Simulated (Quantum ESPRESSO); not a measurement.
# Near-edge structure at the K K edge of KCaCl3 (Cm), part 2 of 4

Aim: the near-edge shape at the K K edge of KCaCl3 (Cm), and what the core hole does to it.

Quantum ESPRESSO 7.5; X-ray absorption near-edge structure, plane-wave PAW LDA, one-electron final states by a Lanczos continued fraction.

So far. Step 2 (Ground state of the crystal): The mesh shows a gap of 4.39 eV, so the hole is first treated in a charged cell, without the excited electron. Step 3 (Spectrum without a core hole, K atom 2): Main maxima below 30 eV (height): 5.4 eV (2.78), 12.4 eV (1.48), 13.7 eV (1.79), 15.3 eV (1.74), 27.5 eV (1.79) and 28.3 eV (1.76). A K edge sees empty p states on the absorber.

**6. The atom with a core hole**

Level of this step: all-electron atom with a core hole and its PAW potential, LDA, scalar-relativistic (Quantum ESPRESSO).

The frozen core must hold the hole, so the absorber gets a data set of its own.

Input file K.lda-spn-kjpaw-1sch.ld1.in:

```
&input
   title='K', zed=19., rel=1, iswitch=3, dft='PZ',
   config='1s1 2s2 2p6 3s2 3p6 4s2 4p0 3d-1'
/
&inputp
   file_pseudopw='K.lda-spn-kjpaw-1sch.UPF', author='',
   lpaw=.true.,
   pseudotype=3,
   lloc=-1,
   rcloc=1.5,
   which_augfun='PSQ',
   rmatch_augfun_nc=.true.,
   nlcc=.true.,
   new_core_ps=.true.,
   rcore=1.0,
   tm=.true.,
   zval=10,
   lgipaw_reconstruction=.true., use_paw_as_gipaw=.true.
/
6
3S  1  0  2.00  0.00  1.20  1.30  0.0
4S  2  0  2.00  0.00  1.20  1.30  0.0
3P  2  1  6.00  0.00  1.40  1.60  0.0
4P  3  1  0.00  0.00  1.40  1.60  0.0
3D  3  2  0.00  0.05  1.20  1.70  0.0
3D  3  2  0.00  1.00  1.20  1.70  0.0
```

Command:

```bash
$ ld1.x < K.lda-spn-kjpaw-1sch.ld1.in > K.lda-spn-kjpaw-1sch.ld1.out
```

Output:

```text
     [... banner and references ...]
PAW data will be used for GIPAW calculation
     --------------------------- All-electron run ----------------------------

     K
     scalar relativistic calculation

     atomic number is 19.00
     dft =PZ   lsd =0 sic =0 latt =0  beta=0.20 tr2=1.0E-14
     Exchange-correlation= PZ
                           (   1   1   0   0   0   0   0)
     mesh =1165 r(mesh) = 100.03909 a.u. xmin = -7.00 dx = 0.01250
     1 Ry =  13.60569312 eV, c = 137.03599908

     n l     nl                  e(Ry)          e(Ha)          e(eV)
     1 0     1S 1( 1.00)      -273.5519      -136.7759     -3721.8631
     2 0     2S 1( 2.00)       -29.3944       -14.6972      -399.9318
     2 1     2P 1( 6.00)       -24.6021       -12.3011      -334.7288
[...]
final scf error:  6.8E-15 reached in  24 iterations

     Etot =    -935.527622 Ry,    -467.763811 Ha,  -12728.501734 eV

     Ekin =     939.304070 Ry,     469.652035 Ha,   12779.882925 eV
     Encl =   -2274.303236 Ry,   -1137.151618 Ha,  -30943.471893 eV
     Eh   =     453.086827 Ry,     226.543413 Ha,    6164.560319 eV
     Exc  =     -53.615283 Ry,     -26.807641 Ha,    -729.473085 eV

     normalization and overlap integrals

     s(1S/1S) =  1.000000  <r> =   0.0800  <r2> =    0.0086  r(max) =   0.0526
     s(1S/2S) = -0.001658
     s(1S/3S) = -0.000583
     s(1S/4S) = -0.000163
     s(2S/2S) =  1.000000  <r> =   0.3734  <r2> =    0.1651  r(max) =   0.3067
[...]
s(2P/2P) =  1.000000  <r> =   0.3297  <r2> =    0.1344  r(max) =   0.2480
     s(2P/3P) = -0.000256
     s(2P/4P) = -0.000056
     s(3S/3S) =  1.000000  <r> =   1.1785  <r2> =    1.6054  r(max) =   1.0056
[...]
Etot =    -935.527622 Ry,    -467.763811 Ha,  -12728.501734 eV

     Ekin =     939.304070 Ry,     469.652035 Ha,   12779.882925 eV
     Encl =   -2274.303236 Ry,   -1137.151618 Ha,  -30943.471893 eV
     Eh   =     453.086827 Ry,     226.543413 Ha,    6164.560319 eV
     Exc  =     -53.615283 Ry,     -26.807641 Ha,    -729.473085 eV

     normalization and overlap integrals

[...]
s(2S/4S) = -0.000089
     s(2P/2P) =  1.000000  <r> =   0.3297  <r2> =    0.1344  r(max) =   0.2480
     s(2P/3P) = -0.000256
     s(2P/4P) = -0.000056
     s(3S/3S) =  1.000000  <r> =   1.1785  <r2> =    1.6054  r(max) =   1.0056
     s(3S/4S) = -0.000048
     s(3P/3P) =  1.000000  <r> =   1.2730  <r2> =    1.9160  r(max) =   1.0440
     s(3P/4P) = -0.000031
     s(4S/4S) =  1.000000  <r> =   4.0234  <r2> =   18.5907  r(max) =   3.3806
     s(4P/4P) =  1.000000  <r> =   5.2998  <r2> =   32.6341  r(max) =   4.3408

     ------------------------ End of All-electron run ------------------------

     ---------------------- Testing the pseudopotential ----------------------

     K
     scalar relativistic calculation

     atomic number is 19.00   valence charge is 10.00
     dft = SLA  PZ   NOGX NOGC   lsd =0 sic =0 latt =0  beta=0.20 tr2=1.0E-14
     mesh =1165 r(mesh) = 100.03909 xmin = -7.00 dx = 0.01250

     n l     nl             e AE (Ry)        e PS (Ry)    De AE-PS (Ry)
[...]
2 1     3P   1( 6.00)       -2.07823       -2.07820       -0.00002
     3 1     4P   1( 0.00)       -0.11045       -0.11045       -0.00000

     eps = 5.0E-16  iter =  4

     Etot =    -935.527622 Ry,    -467.763811 Ha,  -12728.501734 eV
     Etotps =  -114.838506 Ry,     -57.419253 Ha,   -1562.457474 eV

     Ekin =      89.151048 Ry,      44.575524 Ha,    1212.961797 eV
     Encl =    -206.899816 Ry,    -103.449908 Ha,   -2815.015405 eV
     Ehrt =      56.525621 Ry,      28.262811 Ha,     769.070256 eV
     Ecxc =     -53.615359 Ry,     -26.807680 Ha,    -729.474122 eV
     (Ecc =      -1.267585 Ry,      -0.633793 Ha,     -17.246379 eV)

     ---------------------- End of pseudopotential test ----------------------
```

The job ended after 1.1 s (1 MPI rank of Intel Xeon Platinum 8259CL at 2.50GHz (Skylake/Cascade Lake), shared host; peak memory 0.12 GiB).

Removing the core electron and adding it to the valence shell costs the free atom 3613.5 eV.

**7. Cell with FCH, K atom 2**

The holes are 5.4 Å apart. The excited electron is left out and a uniform background balances the charge.

Input file scf.in:

```
&control
   calculation='scf', prefix='x', pseudo_dir='../pp', outdir='tmp', tprnfor=.true.
/
&system
   ibrav=0, nat=5, ntyp=3, nbnd=24
   ecutwfc=46, ecutrho=310
   occupations='fixed'
   tot_charge=1
/
&electrons
   conv_thr=5.0e-08, electron_maxstep=120
   mixing_beta=0.5
/
ATOMIC_SPECIES
Ca 1.0 Ca.lda-spn-kjpaw.UPF
K0 1.0 K.lda-spn-kjpaw-1sch.UPF
Cl 1.0 Cl.lda-nl-kjpaw.UPF
CELL_PARAMETERS angstrom
  -0.00052800 0.00000000 5.40651700
  3.82286500 -3.82431400 0.00000000
  3.82286500 3.82431400 0.00000000
ATOMIC_POSITIONS crystal
Ca   0.48521300 0.49789400 0.49789400
K0   0.99998500 0.99804700 0.99804700
Cl   0.48277600 0.99942100 0.49552300
Cl   0.98514100 0.50728900 0.50728900
Cl   0.48277600 0.49552300 0.99942100
K_POINTS automatic
4 4 4 0 0 0
```

Command:

```bash
$ OMP_NUM_THREADS=1 mpirun --oversubscribe --bind-to none -np 4 pw.x -nk 4 -in scf.in > scf.out
```

Output:

```text
     [... banner and references ...]
[banner, memory and clock lines left out]
using ibrav=0 with symmetry is DISCOURAGED, use correct ibrav instead

     G-vector sticks info

     bravais-lattice index     =            0
     lattice parameter (alat)  =      10.2168  a.u.
     unit-cell volume          =    1066.8090 (a.u.)^3
     number of atoms/cell      =            5
     number of atomic types    =            3
     number of electrons       =        40.00
     number of Kohn-Sham states=           24
     kinetic-energy cutoff     =      46.0000  Ry
     charge density cutoff     =     310.0000  Ry
     scf convergence threshold =      5.0E-08
     mixing beta               =       0.5000
     number of iterations used =            8  plain     mixing
     Exchange-correlation= SLA  PZ   NOGX NOGC
                           (   1   1   0   0   0   0   0)

     celldm(1)=  10.216836  celldm(2)=   0.000000  celldm(3)=   0.000000
     celldm(4)=   0.000000  celldm(5)=   0.000000  celldm(6)=   0.000000

     crystal axes: (cart. coord. in units of alat)
               a(1) = (  -0.000098   0.000000   1.000000 )
               a(2) = (   0.707085  -0.707353   0.000000 )
               a(3) = (   0.707085   0.707353   0.000000 )

     reciprocal axes: (cart. coord. in units 2 pi/alat)
               b(1) = ( -0.000000  0.000000  1.000000 )
               b(2) = (  0.707129 -0.706861  0.000069 )
               b(3) = (  0.707129  0.706861  0.000069 )

     PseudoPot. #1 for Ca:     Pseudo is Projector augmented-wave + core cor, Zval = 10.0

     ../pp/K.lda-spn-kjpaw-1sch.UPF
     Pseudo is Projector augmented-wave + core cor, Zval = 10.0
     Shape of augmentation charge: PSQ
[...]
k =-0.3536 0.0000 0.2500 (  5618 PWs)   bands (ev):

[...]
k = 0.0000 0.0000-0.5000 (  5622 PWs)   bands (ev):

[...]
k = 0.1768 0.1767-0.5000 (  5590 PWs)   bands (ev):

[...]
k =-0.3536-0.3534-0.5000 (  5656 PWs)   bands (ev):

[...]
k = 0.3536 0.0000-0.5000 (  5632 PWs)   bands (ev):

[...]
k =-0.1768-0.5301-0.5000 (  5644 PWs)   bands (ev):

[...]
k = 0.0000-0.3534-0.5000 (  5632 PWs)   bands (ev):

[...]
k =-0.7071 0.0000-0.5001 (  5616 PWs)   bands (ev):

[...]
-10.8373 -10.8373 -10.8318  -1.0160  -0.2526  -0.2464  -0.2452   0.2683
     0.2740   1.4897   1.4904   1.4963   5.1956   5.1969   5.1972   5.4570

     highest occupied, lowest unoccupied level (ev):     1.4963    4.3638

!    total energy              =    -476.14481524 Ry
     total all-electron energy =     -5055.463226 Ry
     estimated scf accuracy    <       0.00000003 Ry

     The total energy is the sum of the following terms:
     one-electron contribution =     -97.48637092 Ry
     hartree contribution      =      60.60176153 Ry
     xc contribution           =     -43.61267345 Ry
     ewald contribution        =    -156.66503350 Ry
     one-center paw contrib.   =    -238.98249890 Ry

     convergence has been achieved in   9 iterations

     Forces acting on atoms (cartesian axes, Ry/au):

     atom    1 type  1   force =     0.00213271    0.00000000    0.00060473
     atom    2 type  2   force =    -0.00207962   -0.00000000    0.00620455
     atom    3 type  3   force =    -0.00097657    0.00015605   -0.00354815
     atom    4 type  3   force =     0.00190005    0.00000000    0.00028702
     atom    5 type  3   force =    -0.00097657   -0.00015605   -0.00354815

     Total force =     0.008864     Total SCF correction =     0.000043

     XML data file, charge density, pseudopotentials, collected wavefunctions
```

Elapsed: 36 s, on 4 MPI ranks; peak memory 0.2 GiB; 2.4 min of CPU time.

Energy with the hole: -68783.081 eV, cores included.

(Part 2 of 4 ends here.)

[Banner, clock and machine lines of the logs are left out without a mark of their own.]

[Logs are printed without paths, hosts, clocks, repeated set-up lines and the standing remarks that a program may print on its own settings, such as how far it seeks lower states.]

[Hosts, paths, dates, database ids (printed as entryN), source tags and the programs' standing remarks are cut or masked in the printed files.]

[Lists of maxima count a maximum above −3 eV only where it reaches 4 % of the highest in the window and stands out from its surroundings by 2 % of it (1.5 % where it reaches 55 %); shoulders and weaker maxima are passed over, and of the rest the first, up to two pre-edge ones and the few strongest are named.]
